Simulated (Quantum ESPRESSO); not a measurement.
# 1T-SnS2, 1 layer, rectangular cell: a series in strain along the second axis, part 2 of 7

What law, if any, do the results for 1T-SnS2, 1 layer, rectangular cell follow against strain along the second axis?

Quantum ESPRESSO 7.5; plane-wave DFT, PBE, GBRV ultrasoft pseudopotentials.

So far. Step 2 (Relaxing cell and ions of the reference):  The last row is no step: it is a fresh SCF in the final cell with a new plane-wave basis, +9 meV from the row before.

### 3. Relaxing the ions, -4 %

File m0.relax.in:

```
&control
  prefix = 'm0.relax'
  outdir = './out'
  pseudo_dir = './pseudo'
  nstep = 40
  forc_conv_thr = 0.0003
  calculation = 'relax'
  tstress = .true.
/
&system
  ibrav = 0
  nat = 6
  ntyp = 2
  ecutwfc = 50
  ecutrho = 250
  occupations = 'smearing'
  smearing = 'fd'
  degauss = 0.002
/
&electrons
  conv_thr = 1e-09
  mixing_beta = 0.4
  electron_maxstep = 120
  mixing_mode = 'plain'
/
&ions
/
ATOMIC_SPECIES
  S   32.0600  s_pbe_v1.4.uspp.F.UPF
  Sn  118.7100  sn_pbe_v1.4.uspp.F.UPF
CELL_PARAMETERS angstrom
  3.67907694100000 0.00000000000000 0.00000000000000
  0.00000000000000 6.11729419008000 0.00000000000000
  0.00000000000000 0.00000000000000 16.81516684300000
ATOMIC_POSITIONS crystal
  S   0.500000000000 0.166717881100 0.411624901900
  S   0.000000000100 0.666717886100 0.411624856900
  Sn  0.000000000000 0.000000000000 0.500000000000
  Sn  0.500000000000 0.500000000000 0.500000000000
  S   0.000000000000 0.333282113900 0.588375143100
  S   0.500000000000 0.833282118900 0.588375098100
K_POINTS automatic
  8 4 1 0 0 0
```

On the command line:

```bash
$ OMP_NUM_THREADS=1 mpirun -n 4 pw.x -nk 2 -in m0.relax.in > m0.relax.out
```

What it wrote:

```text
[banner, memory and clock lines left out]
Program PWSCF v.7.5 starts
[citation notice left out]

[...]
Message from routine setup:
[...]
bravais-lattice index     =            0
     lattice parameter (alat)  =       6.9524  a.u.
     unit-cell volume          =    2553.8537 (a.u.)^3
     number of atoms/cell      =            6
     number of atomic types    =            2
     number of electrons       =        52.00
     number of Kohn-Sham states=           31
     kinetic-energy cutoff     =      50.0000  Ry
     charge density cutoff     =     250.0000  Ry
     scf convergence threshold =      1.0E-09
     mixing beta               =       0.4000
     number of iterations used =            8  plain     mixing
     energy convergence thresh.=      1.0E-04
     force convergence thresh. =      3.0E-04
     Exchange-correlation=  SLA  PW   PBX  PBC
                           (   1   4   3   4   0   0   0)
     nstep                     =           40

[...]
PseudoPot. # 1 for S  read from file:
     ./pseudo/s_pbe_v1.4.uspp.F.UPF
     Pseudo is Ultrasoft + core correction, Zval =  6.0
     Generated by new atomic code, or converted to UPF format
     Using radial grid of  907 points,  6 beta functions with:
                l(1) =   0
                l(2) =   0
                l(3) =   1
                l(4) =   1
                l(5) =   2
                l(6) =   2
     Q(r) pseudized with  8 coefficients,  rinner =    1.300   1.300   1.300
                                                       1.300   1.300

     PseudoPot. # 2 for Sn read from file:
     ./pseudo/sn_pbe_v1.4.uspp.F.UPF
     Pseudo is Ultrasoft + core correction, Zval = 14.0
     Generated by new atomic code, or converted to UPF format
     Using radial grid of  891 points,  6 beta functions with:
                l(1) =   0
                l(2) =   0
                l(3) =   1
                l(4) =   1
                l(5) =   2
                l(6) =   2
     Q(r) pseudized with  8 coefficients,  rinner =    1.350   1.350   1.350
                                                       1.350   1.350

     atomic species   valence    mass     pseudopotential
     S                 6.00    32.06000     S ( 1.00)
     Sn               14.00   118.71000     Sn( 1.00)

      4 Sym. Ops., with inversion, found

[...]
number of k points=    15  Fermi-Dirac smearing, width (Ry)=  0.0020
[...]
Dense  grid:   170439 G-vectors     FFT dimensions: (  36,  60, 160)

     Smooth grid:   122029 G-vectors     FFT dimensions: (  32,  54, 144)

     Check: negative core charge=   -0.000001

     Initial potential from superposition of free atoms

     starting charge      49.9998, renormalised to      52.0000

     negative rho (up, down):  2.540E-04 0.000E+00
     Starting wfcs are   34 randomized atomic wfcs

     per-process dynamical memory:    94.9 Mb

     Self-consistent Calculation

     iteration #  1     ecut=    50.00 Ry     beta= 0.40
     Davidson diagonalization with overlap
     ethr =  1.00E-02,  avg # of iterations =  3.0

     negative rho (up, down):  1.087E-04 0.000E+00

     total energy              =    -414.81208017 Ry
     estimated scf accuracy    <       1.06257506 Ry

     iteration #  2     ecut=    50.00 Ry     beta= 0.40
[...]
negative rho (up, down):  2.062E-04 0.000E+00

[...]
total energy              =    -415.01354970 Ry
     estimated scf accuracy    <       0.16134885 Ry

     iteration #  3     ecut=    50.00 Ry     beta= 0.40
[...]
negative rho (up, down):  3.140E-04 0.000E+00

[...]
total energy              =    -415.03314841 Ry
     estimated scf accuracy    <       0.01811286 Ry

     iteration #  4     ecut=    50.00 Ry     beta= 0.40
[...]
negative rho (up, down):  3.921E-04 0.000E+00

[...]
total energy              =    -415.03611458 Ry
     estimated scf accuracy    <       0.00444395 Ry

     iteration #  5     ecut=    50.00 Ry     beta= 0.40
[...]
negative rho (up, down):  4.212E-04 0.000E+00

[...]
total energy              =    -415.03684232 Ry
     estimated scf accuracy    <       0.00255311 Ry

     iteration #  6     ecut=    50.00 Ry     beta= 0.40
[...]
negative rho (up, down):  4.372E-04 0.000E+00

[...]
total energy              =    -415.03714851 Ry
     estimated scf accuracy    <       0.00012267 Ry

[...]
iteration # 11     ecut=    50.00 Ry     beta= 0.40
[...]
negative rho (up, down):  4.474E-04 0.000E+00

[...]
total energy              =    -415.03724255 Ry
     estimated scf accuracy    <       0.00000016 Ry

     iteration # 12     ecut=    50.00 Ry     beta= 0.40
[...]
negative rho (up, down):  4.478E-04 0.000E+00

[...]
total energy              =    -415.03724263 Ry
     estimated scf accuracy    <       0.00000002 Ry

     iteration # 13     ecut=    50.00 Ry     beta= 0.40
[...]
negative rho (up, down):  4.480E-04 0.000E+00

[...]
total energy              =    -415.03724263 Ry
     estimated scf accuracy    <          2.0E-09 Ry

     iteration # 14     ecut=    50.00 Ry     beta= 0.40
[...]
negative rho (up, down):  4.483E-04 0.000E+00

[...]
End of self-consistent calculation

          k = 0.0000 0.0000 0.0000 ( 15199 PWs)   bands (ev):

   -22.9227 -22.8507 -22.8301 -22.8126 -22.7980 -22.7861 -22.7644 -22.7527
   -22.7207 -22.7163 -15.6897 -13.8722 -13.6506 -12.9948  -8.7788  -7.0573
    -6.5143  -4.5062  -4.1180  -3.0527  -2.5945  -2.5085  -2.4505  -2.3324
    -2.1410  -1.9536  -0.5808   0.6731   1.9483   2.5444   3.3708

          k = 0.0000 0.1504 0.0000 ( 15272 PWs)   bands (ev):

   -22.9077 -22.8404 -22.8379 -22.8070 -22.7995 -22.7806 -22.7718 -22.7531
   -22.7307 -22.7282 -15.5013 -14.1823 -13.7241 -13.0135  -8.2607  -7.0689
    -6.1102  -4.3052  -4.1624  -3.4653  -3.0057  -2.9554  -2.6644  -2.6025
    -2.3734  -2.0626  -0.2362   1.1382   2.5056   2.7099   3.7777

[...]
the Fermi energy is    -1.3702 ev

!    total energy              =    -415.03724264 Ry
[...]
number of scf cycles    =   1
     number of bfgs steps    =   0

     energy             new  =    -415.0372426350 Ry

     new trust radius        =       0.0116226068 bohr
     new conv_thr            =       0.0000000010 Ry

ATOMIC_POSITIONS (crystal)
S                0.5000000000        0.1665397848        0.4112649199
S                0.0000000001        0.6665397861        0.4112648809
Sn               0.0000000000        0.0000000000        0.5000000000
Sn               0.5000000000        0.5000000000        0.5000000000
S               -0.0000000000        0.3334602139        0.5887351191
S                0.5000000000        0.8334602152        0.5887350801

[...]
NEW-OLD atomic charge density approx. for the potential

     Check: negative core charge=   -0.000001

     negative rho (up, down):  4.472E-04 0.000E+00

     per-process dynamical memory:   101.3 Mb

[...]
!    total energy              =    -415.03771777 Ry
[...]
Total force =     0.017659     Total SCF correction =     0.000022
[...]
number of bfgs steps    =   1
[...]
energy             new  =    -415.0377177746 Ry
[...]
new trust radius        =       0.0127848675 bohr
[...]
!    total energy              =    -415.03809155 Ry
[...]
Total force =     0.011616     Total SCF correction =     0.000005
[...]
number of bfgs steps    =   2
[...]
energy             new  =    -415.0380915516 Ry
[...]
new trust radius        =       0.0191773012 bohr
[...]
!    total energy              =    -415.03836612 Ry
[...]
Total force =     0.002968     Total SCF correction =     0.000000
[...]
number of bfgs steps    =   3
[...]
energy             new  =    -415.0383661153 Ry
[...]
new trust radius        =       0.0060428150 bohr
[...]
!    total energy              =    -415.03838462 Ry
[...]
Total force =     0.001312     Total SCF correction =     0.000009
[...]
number of bfgs steps    =   4
[...]
energy             new  =    -415.0383846169 Ry
[...]
new trust radius        =       0.0008951887 bohr
[...]
!    total energy              =    -415.03838643 Ry
[...]
Total force =     0.001202     Total SCF correction =     0.000002
[...]
number of bfgs steps    =   5
[...]
energy             new  =    -415.0383864314 Ry
[...]
WARNING: bfgs curvature condition failed, Theta= 0.978
     new trust radius        =       0.0009847075 bohr
[...]
!    total energy              =    -415.03838847 Ry
[...]
Total force =     0.001041     Total SCF correction =     0.000002
[...]
number of bfgs steps    =   6
[...]
energy             new  =    -415.0383884652 Ry
[...]
new trust radius        =       0.0014770613 bohr
[...]
!    total energy              =    -415.03839100 Ry
[...]
Total force =     0.000771     Total SCF correction =     0.000002
[...]
number of bfgs steps    =   7
[...]
energy             new  =    -415.0383910017 Ry
[...]
new trust radius        =       0.0022155920 bohr
[...]
Self-consistent Calculation

     iteration #  1     ecut=    50.00 Ry     beta= 0.40
     Davidson diagonalization with overlap
     ethr =  1.00E-06,  avg # of iterations =  2.0

     Threshold (ethr) on eigenvalues was too large:
     Diagonalizing with lowered threshold

     Davidson diagonalization with overlap
     ethr =  1.97E-09,  avg # of iterations =  7.1

     negative rho (up, down):  4.434E-04 0.000E+00

     total energy              =    -415.03839330 Ry
     estimated scf accuracy    <       0.00000060 Ry

[...]
iteration #  7     ecut=    50.00 Ry     beta= 0.40
[...]
negative rho (up, down):  4.434E-04 0.000E+00

[...]
End of self-consistent calculation

          k = 0.0000 0.0000 0.0000 ( 15199 PWs)   bands (ev):

   -22.8994 -22.8360 -22.8145 -22.7991 -22.7804 -22.7701 -22.7496 -22.7383
   -22.7074 -22.7063 -15.5794 -13.8428 -13.5666 -12.9746  -8.6716  -7.1271
    -6.4565  -4.3941  -4.1060  -3.0906  -2.6232  -2.4539  -2.4284  -2.2366
    -2.0759  -1.8879  -0.6261   0.6308   2.0179   2.5187   3.4439

          k = 0.0000 0.1504 0.0000 ( 15272 PWs)   bands (ev):

   -22.8852 -22.8234 -22.8230 -22.7934 -22.7822 -22.7648 -22.7576 -22.7390
   -22.7177 -22.7172 -15.3924 -14.0898 -13.6972 -12.9956  -8.1773  -7.1281
    -6.0515  -4.1963  -4.1432  -3.3554  -2.9916  -2.9261  -2.6279  -2.6122
    -2.3494  -2.0191  -0.2806   1.0845   2.5540   2.6757   3.8216

[...]
the Fermi energy is    -1.2414 ev

!    total energy              =    -415.03839332 Ry
     estimated scf accuracy    <          9.0E-13 Ry
     smearing contrib. (-TS)   =      -0.00000000 Ry
     internal energy E=F+TS    =    -415.03839332 Ry

     The total energy is F=E-TS. E is the sum of the following terms:
     one-electron contribution =   -1411.42815153 Ry
     hartree contribution      =     719.85605151 Ry
     xc contribution           =    -119.95789353 Ry
     ewald contribution        =     396.49160023 Ry

     convergence has been achieved in   7 iterations

     negative rho (up, down):  4.434E-04 0.000E+00

     Forces acting on atoms (cartesian axes, Ry/au):

     atom    1 type  1   force =     0.00000000   -0.00014344    0.00009323
     atom    2 type  1   force =     0.00000000   -0.00014334    0.00009322
     atom    3 type  2   force =     0.00000000    0.00000000    0.00000000
     atom    4 type  2   force =     0.00000000    0.00000000    0.00000000
     atom    5 type  1   force =    -0.00000000    0.00014334   -0.00009322
     atom    6 type  1   force =     0.00000000    0.00014344   -0.00009323

     Total force =     0.000342     Total SCF correction =     0.000001

     Computing stress (Cartesian axis) and pressure

     negative rho (up, down):  4.434E-04 0.000E+00
          total   stress  (Ry/bohr**3)                   (kbar)     P=        6.90
   0.00003350   0.00000000   0.00000000            4.93        0.00        0.00
   0.00000000   0.00013041   0.00000070            0.00       19.18        0.10
   0.00000000   0.00000070  -0.00002323            0.00        0.10       -3.42

     Energy error            =      2.3E-06 Ry
     Gradient error          =      1.4E-04 Ry/Bohr

     bfgs converged in   9 scf cycles and   8 bfgs steps
     (criteria: energy <  1.0E-04 Ry, force <  3.0E-04 Ry/Bohr)

     End of BFGS Geometry Optimization

     Final energy             =    -415.0383933230 Ry

     File ./out/m0.relax.bfgs deleted, as requested
Begin final coordinates

ATOMIC_POSITIONS (crystal)
S                0.5000000000        0.1652856834        0.4101135136
S                0.0000000001        0.6652856449        0.4101135045
Sn               0.0000000000        0.0000000000        0.5000000000
Sn               0.5000000000        0.5000000000        0.5000000000
S               -0.0000000000        0.3347143551        0.5898864955
S                0.5000000000        0.8347143166        0.5898864864
End final coordinates

[...]
```

Wall time 7.3 min (4 MPI ranks of Arm Neoverse V1, shared host); peak memory 0.99 GiB; 29 min of CPU time.

Relaxation path:

```
step  energy less that of the first step (eV)  largest force (eV/Å)
   1                                   0.0000                0.2988
   2                                  -0.0065                0.2270
   3                                  -0.0116                0.1493
   4                                  -0.0153                0.0382
   5                                  -0.0155                0.0169
   6                                  -0.0156                0.0154
   7                                  -0.0156                0.0134
   8                                  -0.0156                0.0099
   9                                  -0.0157                0.0044
```

The atoms that moved most (Å):

```
atom     dx      dy      dz  length
  S1  0.000  -0.009  -0.025   0.027
  S6  0.000   0.009   0.025   0.027
  S2  0.000  -0.009  -0.025   0.027
  S5  0.000   0.009   0.025   0.027
```

Final coordinates:

```cif
data_structure
_symmetry_space_group_name_H-M 'P 1'
_symmetry_Int_Tables_number 1
_cell_length_a 3.6791
_cell_length_b 6.1173
_cell_length_c 16.8152
_cell_angle_alpha 90.000
_cell_angle_beta 90.000
_cell_angle_gamma 90.000
_cell_volume 378.44
loop_
_atom_site_label
_atom_site_type_symbol
_atom_site_fract_x
_atom_site_fract_y
_atom_site_fract_z
_atom_site_occupancy
S1 S 0.50000 0.16529 0.41011 1
S2 S 0.00000 0.66529 0.41011 1
Sn3 Sn 0.00000 0.00000 0.50000 1
Sn4 Sn 0.50000 0.50000 0.50000 1
S5 S 0.00000 0.33471 0.58989 1
S6 S 0.50000 0.83471 0.58989 1
```

The relaxation lowers the energy by 3 meV an atom.

This step gave:

- free energy: -5646.8850 eV
- Fermi energy: -1.241 eV

(Part 2 of 7 ends here.)

[Logs are printed without paths, hosts, clocks, repeated set-up lines and the standing remarks that a program may print on its own settings, such as how far it seeks lower states.]

[Hosts, paths, dates, database ids (printed as entryN), source tags and the programs' standing remarks are cut or masked in the printed files.]

[Maps of the electrostatic potential energy from the unnamed code leave out the sawtooth potential of an applied field or a dipole correction, so their vacuum need not be flat; planar profiles and work functions include it.]
